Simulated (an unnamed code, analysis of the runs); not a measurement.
# Scatterers in a linear Os chain, part 4 of 4

Wanted: T(E), conductance and thermopower of the chain with each of a few defects.

unnamed code; DFT PBE, plane waves, PAW; relaxation of a chain's period (the session's first sound run).

So far, conductance of the junction (G₀): step 5 (transmission, 13 atoms, defect H placed at the side, bridge …) 0.737.

**8. The open system, 12 atoms, defect one Os replaced by Rb**

This step: DFT PBE, plane waves, PAW; transmission of a junction in a chain (unnamed code).

The transmission is computed for this geometry in the same way.

File input.yaml:

```yaml
crystal:
  lattice:
    - [7.5, 0.0, 0.0]
    - [0.0, 7.5, 0.0]
    - [0.0, 0.0, 28.2861297762]
  atoms:
    - { symbol: Os, position: [0.5, 0.5, 0.0] }
    - { symbol: Os, position: [0.5, 0.5, 0.07930309] }
    - { symbol: Os, position: [0.5, 0.5, 0.158606179] }
    - { symbol: Os, position: [0.5, 0.5, 0.237909269] }
    - { symbol: Os, position: [0.5, 0.5, 0.3158150364] }
    - { symbol: Os, position: [0.5, 0.5, 0.3915981854] }
    - { symbol: Rb, position: [0.5, 0.5, 0.5] }
    - { symbol: Os, position: [0.5, 0.5, 0.6084018146] }
    - { symbol: Os, position: [0.5, 0.5, 0.6841849636] }
    - { symbol: Os, position: [0.5, 0.5, 0.762090731] }
    - { symbol: Os, position: [0.5, 0.5, 0.841393821] }
    - { symbol: Os, position: [0.5, 0.5, 0.92069691] }
kpoints:
  mp_grid: { grid: [1, 1, 5] }
scf:
  occupations: { method: fermi_dirac, width: 0.05 }
hamiltonian:
  xc: pbe
output:
  transmission:
    e_range: [-2, 2]
    de: 0.035
    kmesh: [1, 1]
    reduced_basis: true
    leads: [[11, 0]]
  dos: { projected: true, e_range: [-4, 3] }
  write_potential: true
  write_density: true
  volumetric_format: npy
```

Started as:

```
> dft run input.yaml --threads 4 --pin off --max-ram 8192MiB --backend cpu --events-out ev --progress --plain --runs-dir out
```

Numbers of over 12 decimals in the logs are rounded to 6 here.

The log of the run:

```text
[...]
Crystal: 12 atoms, lattice volume = 1591.095 Å³
Basis set: ecut = 420 eV, 31159 PW (Γ)
Bands: 111, of which v1, the nominal top of the filled ones, is band 93 counted from 1 (92 counted from 0)
Symmetry: 16 space group operations
[...]
k-points: 3 of 5
[...]
SCF iter   1: F=—  HF=-128441.904128 eV  |F-HF|=—  |Δ(HF+E_count)|=         —  Δρ=1.41e-2  dr2=4.97e0  ethr=1.77e-3  ⟨swp⟩=7.0  Hψ=1412  notcnv=0
[...]
SCF iter  14: F=-128441.475383 eV  HF=-128441.475383 eV  |F-HF|=5.72e-8  |Δ(HF+E_count)|=   2.67e-8  Δρ=1.61e-6  dr2=8.19e-8  ethr=5.41e-11  ⟨swp⟩=7.3  Hψ=803  notcnv=0
SCF 1 converged in 14 iterations: F = -128441.475383 eV  dr2 = 8.19e-8
[...]
transmission: 36 of 216 steps passed
transmission: 72 of 216 steps passed
[...]
transmission: 216 of 216 steps passed
[...]
SCF converged after 14 iterations
Free energy (F): -128441.475383 eV
[...]
Internal energy: -128441.091522 eV  (E = F + TS)
E sigma→0 (E₀):  -128441.283453 eV
Entropy (-TS):   -0.383861 eV (-31.988 meV/atom)
Fermi energy:    -1.613777 eV
[...]
--- Band table (eV) ---
  k-point 0: bands = [... 89 lower, -1.7309, -1.7039, -1.6992, -1.5712, -1.5712, -1.5605, -1.5155, -1.5111, ... 14 higher]
  k-point 1: bands = [... 89 lower, -1.7053, -1.7002, -1.6268, -1.5897, -1.5897, -1.5291, -1.5142, -1.5101, ... 14 higher]
  k-point 2: bands = [... 89 lower, -1.7076, -1.7020, -1.6188, -1.6188, -1.6053, -1.5122, -1.5085, -1.3341, ... 14 higher]
--- Transmission ---
  basis      : 497 plane waves across, 36 finite elements along
  points     : 1, standing for a mesh of 1 x 1
[...]
filled         : 28.8 meV over the level at which it is neutral
    channels       : 6.000000e0 a spin
[...]
junction   : crystal 0 to crystal 0, 0.42 to 26.47 Å
    transmission   : 3.643522e-1 a spin
[...]
conductance    : 5.0234e13 S/m² at 300 K (5.0240e13 on every other energy)
[...]
resistance     : 1.8697e-2 Ω µm² beyond half of each lead's own
```

It took 36 s on 4 threads of Intel Xeon Platinum 8488C (Sapphire Rapids), shared host; peak memory 2.6 GiB; 2.2 min of CPU time.

Numbers from this step:

| Property | Result |
| --- | --- |
| energy at zero smearing | -128441.2835 eV |
| transmission at the energy nearest the Fermi level, one spin | 0.3644 |
| step of the lead's Hamiltonian | 10.2 meV |
| conductance of the junction | 0.3647 G₀ |

Transmission, one spin against energy, zero at the Fermi level:

energy (eV), transmission, one spin and a bar from the least value:
```
   -2.000       0.14 
   -1.895       0.15 
   -1.790       0.16 #
   -1.685       0.17 #
   -1.615       0.18 #
   -1.510       0.20 ##
   -1.405       0.21 ##
   -1.300       0.22 ###
   -1.195       0.23 ###
   -1.090       0.25 ###
   -0.985       0.26 ####
   -0.915       0.26 ####
   -0.810       0.28 ####
   -0.705       0.29 #####
   -0.600       0.30 #####
   -0.495       0.31 ######
   -0.390       0.33 ######
   -0.285       0.34 ######
   -0.215       0.34 #######
   -0.110       0.35 #######
   -0.005       0.36 #######
    0.100       0.37 #######
    0.205       0.38 ########
    0.310       0.39 ########
    0.415       0.40 ########
    0.485       0.41 #########
    0.590       0.42 #########
    0.695       0.44 #########
    0.800       0.45 ##########
    0.905       0.47 ##########
    1.010       0.48 ###########
    1.115       0.49 ###########
    1.185       0.50 ###########
    1.290       0.50 ###########
    1.395       0.49 ###########
    1.500       0.61 ###############
    1.605       0.73 ###################
    1.710       0.85 #######################
    1.815       0.98 ###########################
    1.885       1.08 ##############################
```

Table of open channels of the lead, one spin by energy, zero at the Fermi level:

energy (eV), open channels of the lead, one spin and a bar from the least value:
```
   -2.000       4.00 ##########
   -1.790       4.00 ##########
   -1.615       4.00 ##########
   -1.405       6.00 ##############################
   -1.195       6.00 ##############################
   -0.985       6.00 ##############################
   -0.810       6.00 ##############################
   -0.600       6.00 ##############################
   -0.390       6.00 ##############################
   -0.215       6.00 ##############################
   -0.005       6.00 ##############################
    0.205       6.00 ##############################
    0.415       4.00 ##########
    0.590       4.00 ##########
    0.800       4.00 ##########
    1.010       4.00 ##########
    1.185       4.00 ##########
    1.395       4.00 ##########
    1.605       3.00 
    1.815       3.00
```

Projected DOS an atom over height of the atomic layer and energy from the Fermi level. Layers: Os Os Os Os Os Os Rb Os Os Os Os Os (hydrogen named only where alone); broadened by a Gaussian of 0.15 eV, since few k-points sample the long cell.

Values in states/eV, 22 rows by 12 columns, each cell a mean:
```
0.84 0.89 0.79 0.66 0.65 0.40 0.29 0.40 0.65 0.66 0.79 0.89
1.07 0.91 0.73 0.91 1.00 0.65 0.20 0.65 1.00 0.91 0.73 0.91
1.54 1.06 0.61 1.14 1.62 1.18 0.25 1.18 1.62 1.14 0.61 1.06
1.62 1.10 0.75 0.99 1.16 0.96 0.10 0.96 1.16 0.99 0.75 1.10
2.54 2.40 2.72 2.54 2.08 1.94 0.08 1.94 2.08 2.54 2.72 2.40
2.41 3.43 3.62 2.19 3.60 4.71 0.26 4.71 3.60 2.19 3.62 3.43
1.75 2.54 3.32 1.07 2.28 4.54 0.29 4.54 2.28 1.07 3.32 2.54
2.40 1.12 1.97 1.82 0.59 2.86 0.16 2.86 0.59 1.82 1.97 1.12
2.06 2.03 1.53 2.95 0.44 2.68 0.15 2.68 0.44 2.95 1.53 2.03
3.54 1.82 2.94 3.40 0.70 3.28 0.11 3.28 0.70 3.40 2.94 1.82
2.05 3.02 2.93 1.97 1.12 2.19 0.13 2.19 1.12 1.97 2.93 3.02
3.62 3.66 2.39 2.53 3.16 2.27 0.18 2.27 3.16 2.53 2.39 3.66
1.93 2.99 1.88 4.21 4.77 2.92 0.17 2.92 4.77 4.21 1.88 2.99
0.41 2.37 1.17 2.15 1.37 1.93 0.10 1.93 1.37 2.15 1.17 2.37
1.18 1.19 0.53 0.48 0.78 0.71 0.08 0.71 0.78 0.48 0.53 1.19
1.40 0.77 1.13 1.45 1.84 1.20 0.10 1.20 1.84 1.45 1.13 0.77
2.15 0.37 1.85 1.69 1.32 1.58 0.07 1.58 1.32 1.69 1.85 0.37
1.31 0.14 1.05 0.72 0.39 0.97 0.06 0.97 0.39 0.72 1.05 0.14
0.41 0.50 0.87 0.24 0.38 0.59 0.03 0.59 0.38 0.24 0.87 0.50
0.03 1.42 1.72 0.09 0.85 0.75 0.00 0.75 0.85 0.09 1.72 1.42
0.25 0.63 0.58 0.05 0.41 0.30 0.00 0.30 0.41 0.05 0.58 0.63
2.64 1.72 0.24 0.30 1.42 0.64 0.00 0.64 1.42 0.30 0.24 1.72
```
Columns: height of the atomic layer (Å) from 0 to 26.0 (not evenly spaced); rows upwards: energy from the Fermi level (eV) from -3.98 to 1.47.

The conductance is 0.365 G₀, with 6 channels a spin open in the lead. The lead's Hamiltonian steps by 10.2 meV, which the program lets pass, though it counts in the error estimate.

**9. Landauer integrals, 12 atoms**

This step: Landauer integrals over the computed T(E), interpolated linearly between its energies (analysis of the runs above).

This step gave:

- conductance at 300 K, interpolated from T(E): 0.3647 G₀
- thermopower at 300 K: -1.734 μV/K
- Lorenz number over L0: 0.9986

T(E) held rigid; rough near sharp steps of T(E). The conductance at 300 K by shift of the leads' level:

| shift of the leads' level (eV) | conductance at 300 K (G₀) |
| --- | --- |
| -1.65 | 0.178 |
| -1.55 | 0.191 |
| -1.45 | 0.204 |
| -1.40 | 0.210 |
| -1.30 | 0.222 |
| -1.20 | 0.233 |
| -1.10 | 0.244 |
| -1.05 | 0.249 |
| -0.95 | 0.260 |
| -0.85 | 0.272 |
| -0.75 | 0.283 |
| -0.65 | 0.295 |
| -0.60 | 0.301 |
| -0.50 | 0.313 |
| -0.40 | 0.325 |
| -0.30 | 0.336 |
| -0.20 | 0.346 |
| -0.15 | 0.351 |
| -0.05 | 0.360 |
| 0.05 | 0.369 |
| 0.15 | 0.377 |
| 0.20 | 0.381 |
| 0.30 | 0.390 |
| 0.40 | 0.400 |
| 0.50 | 0.412 |
| 0.60 | 0.424 |
| 0.65 | 0.431 |
| 0.75 | 0.444 |
| 0.85 | 0.458 |
| 0.95 | 0.472 |
| 1.05 | 0.484 |
| 1.10 | 0.489 |
| 1.20 | 0.496 |
| 1.30 | 0.496 |
| 1.40 | 0.500 |
| 1.45 | 0.539 |
| 1.55 | 0.667 |
| 1.65 | 0.780 |

T(E) held rigid; rough near sharp steps of T(E). Table of thermopower at 300 K by shift of the leads' level:

```csv
shift of the leads' level (eV),thermopower at 300 K (μV/K)
-1.65,-5.10
-1.55,-4.85
-1.40,-4.25
-1.30,-3.84
-1.20,-3.50
-1.10,-3.28
-0.95,-3.13
-0.85,-3.09
-0.75,-3.05
-0.65,-2.97
-0.50,-2.74
-0.40,-2.53
-0.30,-2.32
-0.15,-2.03
-0.05,-1.84
0.05,-1.65
0.15,-1.60
0.30,-1.81
0.40,-1.92
0.50,-2.13
0.65,-2.28
0.75,-2.29
0.85,-2.20
0.95,-2.00
1.10,-1.36
1.20,-0.584
1.30,0.334
1.40,-6.18
1.55,-12.9
1.65,-10.7
```

The two levels move by half the bias each and T(E) is held rigid. The current from the zero-bias T(E) by bias:

```
bias (V)  current from the zero-bias T(E) (μA)
   0.000                                     0
   0.100                                  2.83
   0.200                                  5.65
   0.300                                  8.47
   0.400                                  11.3
   0.500                                  14.1
   0.600                                  16.9
   0.700                                  19.7
   0.800                                  22.5
   0.900                                  25.3
   1.000                                  28.2
   1.100                                  31.0
   1.200                                  33.8
   1.300                                  36.6
   1.400                                  39.4
   1.500                                  42.2
   1.600                                  45.0
   1.700                                  47.9
   1.800                                  50.7
   1.900                                  53.5
   2.000                                  56.4
```

The thermopower is -1.73 μV/K. The Lorenz ratio is 1.00, where the Wiedemann-Franz law gives 1. Moving the level by up to 0.1 eV either way gives -1.9 to -1.6 μV/K.

**10. Results**

```yaml
conductance_of_the_perfect_wire: 6.00 G₀
conductance_h_placed_at_the_side_bridge_site: 0.737 G₀
thermopower_h_placed_at_the_side_bridge_site: -2.87 μV/K
conductance_one_os_replaced_by_rb: 0.365 G₀
thermopower_one_os_replaced_by_rb: -1.73 μV/K
```

The lowest conductance comes with one Os replaced by Rb (0.365 G₀) and the highest with H placed at the side, bridge site (0.737 G₀). With H placed at the side, bridge site, 12 % of the conductance of that run's own lead (6.00 G₀) is left, so it blocks most of the current. With one Os replaced by Rb, 6 % of the conductance of that run's own lead (6.00 G₀) is left, so it blocks most of the current. Transport is coherent and elastic here: the atoms are frozen, so scattering by vibrations plays no part. With H placed at the side, bridge site several atoms of the wire itself moved far in the relaxation, so the changed stretch between the held leads may scatter as well as the defect. Adsorbates are named by the site where they were placed; the distances after each relaxation show where they ended. The free region is short: held atoms still bear up to 1.5 eV/Å after a relaxation, and in that cell it isn't centred on the defect. Spin-orbit coupling is left out, which matters for the bands of heavy atoms. In 1 run the program finds the step of the lead's Hamiltonian too large, so longer leads may change the transmission. A junction with open d shells ran without spin, and none was tried there; atoms at the junction may want a moment. A cell with an odd number of electrons ran without spin; a level of the scatterer near the Fermi level could split if spin were allowed. The lead's cell of one atom keeps the chain straight and evenly spaced; a zigzag or dimerised form may lie lower.

[Logs are printed without paths, hosts, clocks, repeated set-up lines and the standing remarks that a program may print on its own settings, such as how far it seeks lower states.]

[Hosts, paths, dates, database ids (printed as entryN), source tags and the programs' standing remarks are cut or masked in the printed files.]
